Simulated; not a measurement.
System: TeMoS (2H monolayer (Janus)).

The cell holds 3 atoms: 1 Mo, 1 S and 1 Te. Cell: a = 3.367 Å, b = 3.367 Å, c = 30.000 Å, α = 90.0°, β = 90.0°, γ = 120.0°. Vacuum lies along c.

```
Mo S Te
1.0
     3.36718    0.00000    0.00000
    -1.68359    2.91606    0.00000
     0.00000    0.00000   30.00000
Mo S Te
1 1 1
Direct
  0.33333 0.66667 0.50720
  0.66667 0.33333 0.55625
  0.66667 0.33333 0.44375
```

The structure was relaxed with PBE. The runs that relaxed it are not among those shown. Spin-orbit coupling is left out unless a run names it. PAW set soft_2, made with PBE.

Gaps computed with an electronic-structure code without a self-energy: PBE 1.00 eV, PBE+SOC 0.98 eV, HSE06 1.46 eV and PBE0 2.13 eV.

Estimate the G0W0@PBE gap with 9×9×1 mesh, 771 empty bands, screening to 110 eV, default PAW files.

About 1.72 eV: on its mesh the run moves the gap from 1.00 eV by +0.72 eV. Among the scalar-relativistic levels given, HSE06 is nearest (−0.26 eV). Bands and cutoff are finite, so the gap is not at the basis limit. The miss can reach some tenths of an eV and take either sign; the mesh is an error of its own. The mesh in the plane is coarse for a sheet; gap and any exciton binding can still move on denser ones. The many-body steps are scalar-relativistic: spin-orbit coupling is not in them.

Measured cost of this study's runs, whether or not they are used above (TeMoS, 3 atoms, cutoff 420 eV), all on 1 × NVIDIA H100 80GB HBM3 (shared by up to 6 runs) with 3 threads of AMD EPYC 7R13 (Zen 3), shared host:

| run | level | k-mesh | empty bands | screening cutoff | frequencies | wall time |
| --- | --- | --- | --- | --- | --- | --- |
| SCF and bands | PBE | 6×6×1 | – | – | – | 10 s |
| G0W0 | PBE | 9×9×1 | 771 | 110 eV | contour deformation | 5.1 min |
| SCF and bands | HSE06 | 6×6×1 | – | – | – | 39 s |
| SCF and bands | PBE, spin-orbit | 9×9×1 | – | – | – | 18 s |
| SCF and bands | PBE0 | 6×6×1 | – | – | – | 35 s |

[Paths, hosts, dates, memory and timing lines, banners, echoed tables and standing remarks are left out of the program output.]

[Logs are printed without paths, hosts, clocks, repeated set-up lines and the standing remarks that a program may print on its own settings, such as how far it seeks lower states.]

[Runs of the session that timed out or met a known fault of the program may be left out.]

[Cells called generated may have been cut or substituted from an entry of the Crystallography Open Database or the Materials Project.]

[Hosts, paths, dates, database ids (printed as entryN), source tags and the programs' standing remarks are cut or masked in the printed files.]
